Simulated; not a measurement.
# TlSe3F (built on the sites of a database entry of TlIO3), mode at q = (0, -0.5, -0.5) of 39.8i cm⁻¹, pattern of space group no. 7: energy from the parent against largest atomic shift, fitted and tested on a withheld row

System: TlSe3F (built on the sites of a database entry of TlIO3), mode at q = (0, -0.5, -0.5) of 39.8i cm⁻¹, pattern of space group no. 7, 2 Tl, 2 F and 6 Se in the cell. Cell as run: a = 4.944, b = 6.857, c = 7.124 Å, angles 90.0, 87.0, 90.0°, 10 atoms. From the study “TlSe3F (built on the sites of a database entry of TlIO3): a soft mode frozen in”.

Method: DFT PBEsol, scalar-relativistic, plane waves, PAW. Settings shared by all rows: cutoff 420 eV. Each path keeps the symmetry of its pattern, so a lower phase may lie along a pattern not tried. Spin-orbit coupling is left out, which can matter for the heavy elements here. The starting cell was built on a prototype and not taken from a measurement, so the phase need not exist.

Computed values, one withheld:

| largest atomic shift (Å) | energy from the parent (meV/atom) |
| --- | --- |
| 0 | 0.000 |
| 0.04 | -0.091 |
| 0.08 | -0.356 |
| 0.14 | ? |
| 0.22 | -2.134 |
| 0.32 | -3.233 |
| 0.45 | -2.534 |
| 0.6 | 3.939 |

Choose a law, fit it, and give the withheld energy from the parent (largest atomic shift = 0.14 Å).

**Law.** Measured from the parent, where it is zero, the energy is expanded in even powers of the amplitude, as for a mode whose two signs are alike. In symbols, E = c2 u² + c4 u⁴ + c6 u⁶, with energy from the parent in meV/atom.

**Fit.** Least squares on 6 rows gives c2 = -55.094, c4 = 245.163 and c6 = -171.489.

| largest atomic shift (Å) | computed | fit | computed − fit |
| --- | --- | --- | --- |
| 0.04 | -0.091 | -0.0875 | -0.0035 |
| 0.08 | -0.356 | -0.3426 | -0.0134 |
| 0.22 | -2.134 | -2.1117 | -0.0223 |
| 0.32 | -3.233 | -3.2550 | 0.0220 |
| 0.45 | -2.534 | -2.5273 | -0.0067 |
| 0.6 | 3.939 | 3.9383 | 0.0007 |

The quadratic term is negative, so the parent is unstable along this mode; the fit's minimum lies at u = 0.361 Å, 3.4 meV/atom down.

**Prediction.** At largest atomic shift = 0.14 Å the law predicts -0.9870 meV/atom. The computed value is -1.015 meV/atom, 0.0280 below the prediction (2.8 % of it). The row lies between fitted rows, so this is an interpolation. The miss is 2 times the rms residual of the fit, 0.0143.

Wall times in the study that this comes from, which may hold more runs than are used here (PBEsol, TlSe3F, cutoff 420 eV), all on 8 threads of AMD EPYC 9R45 (Zen 5), shared host:

| run | atoms | k-mesh | q-mesh | runs | wall time |
| --- | --- | --- | --- | --- | --- |
| SCF | 5 | 6×6×6 | – | 2 | 0.64 to 2.7 s each |
| cell relaxation | 5 | 6×6×6 | – | 3 | 3.3 to 9.5 s each |
| DFPT phonons | 5 | 6×6×6 | – | 1 | 35 s |
| DFPT phonons | 5 | 6×6×6 | 2×2×2 | 1 | 67 s |
| SCF | 10 | 6×6×4 | – | 18 | 2.8 to 6.7 s each |
| cell relaxation | 10 | 6×6×4 | – | 1 | 4.4 min |

[Hosts, paths, dates, database ids (printed as entryN), source tags and the programs' standing remarks are cut or masked in the printed files.]
